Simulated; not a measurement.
# Series on hcp Mg, by atoms in the cell

Do the results settle as the cell grows, and how fast does the cost rise?

Computed with an electronic-structure code: Kohn-Sham DFT, PBE, PAW (set soft_2). Every run is a single point, with the atoms held where the recipe put them (cutoff of the plane-wave runs 420 eV, fermi-dirac smearing of 0.1 eV).

First member: hcp Mg (a = 3.209 Å, c = 5.211 Å), 3 x 3 x 2 conventional cells; every coordinate displaced by a Gaussian of 0.03 Å.

Last member: hcp Mg (a = 3.209 Å, c = 5.211 Å), 5 x 5 x 3 conventional cells; every coordinate displaced by a Gaussian of 0.03 Å.

The members:

```
atoms in the cell  reduced formula  atoms  valence electrons  k-mesh        basis  density (g/cm³)
               36               Mg     36                360   1×1×1  plane waves             1.74
               64               Mg     64                640   1×1×1  plane waves             1.74
              150               Mg    150               1500   1×1×1  plane waves             1.74
```

The input of the first member, without its atom lines; other members have their own cell and atoms, and may differ in mesh, basis and outputs:

```yaml
crystal:
  lattice:
    - [9.627, 0.0, 0.0]
    - [-4.8135, 8.33723, 0.0]
    - [0.0, 0.0, 10.422]
  atoms:
    [... 36 lines ...]
kpoints:
  mp_grid: { grid: [1, 1, 1] }
hamiltonian:
  xc: pbe
scf:
  occupations: { method: fermi_dirac, width: 0.1 }
output:
  forces: true
  stress: true
  populations: intrinsic
  dos:
    method: { smearing: { sigma: 0.08 } }
    de: 0.1
    projected: { site_lists: { Mg: [Mg] } }
  eigenvalues: true
  write_density: true
  write_potential: true
  volumetric_format: npy
```

Results:

```
atoms in the cell  energy less the largest cell's (meV/atom)  pressure (GPa)  r.m.s. force (eV/Å)
               36                                      358.7           0.356               0.0575
               64                                       14.6          -0.430               0.0786
              150                                        0.0          -0.327               0.0896
```

Bonds in each cell, which the recipe sets and DFT didn't move; cutoffs follow each cell's own g(r) within set bounds (mean length in Å, and neighbours of the second kind about the first):

```
atoms in the cell  Mg-Mg length  Mg-Mg count
               36         3.204        12.00
               64         3.204        12.00
              150         3.204        12.00
```

Cost on 8 threads of Arm Neoverse V1, shared host:

```
atoms in the cell  atoms              basis  k-mesh  SCF cycles     time  host memory (GiB)  Δ force from the first basis (meV/Å)
               36     36        plane waves   1×1×1           7    3.3 s               0.88                                     -
               36     36  support functions   1×1×1          10     39 s                2.2                                  0.18
               64     64        plane waves   1×1×1           8     13 s                1.8                                     -
               64     64  support functions   1×1×1          10     51 s                3.0                                  0.20
              150    150        plane waves   1×1×1          10    2 min                6.4                                     -
              150    150  support functions   1×1×1          11  3.1 min                6.0                                  0.22
```

Times include the outputs that each run asked for, on hosts shared with other jobs.

The energy per atom of the smallest cell lies 358.7 meV above that of the largest; what changes from cell to cell is the k-sampling and the random displacements. The two largest cells differ by 14.6 meV/atom, so the energy hasn't yet settled. The pressure is lowest at 64 atoms (-0.43 GPa) and highest at 36 atoms (0.36 GPa), with no steady trend. Support functions take 12 times the wall time of plane waves at 36 atoms and 1.5 times at 150 (the times hold unlike extra outputs; shared hosts, so rough). The r.m.s. force goes steadily from 0.058 eV/Å at 36 to 0.09 eV/Å at 150 atoms.

Caveats: Some meshes are too coarse along the periodic directions to show band edges or a metallic band. The random displacements of the recipe add to the forces of every member.

[Logs are printed without paths, hosts, clocks, repeated set-up lines and the standing remarks that a program may print on its own settings, such as how far it seeks lower states.]

[Hosts, paths, dates, database ids (printed as entryN), source tags and the programs' standing remarks are cut or masked in the printed files.]
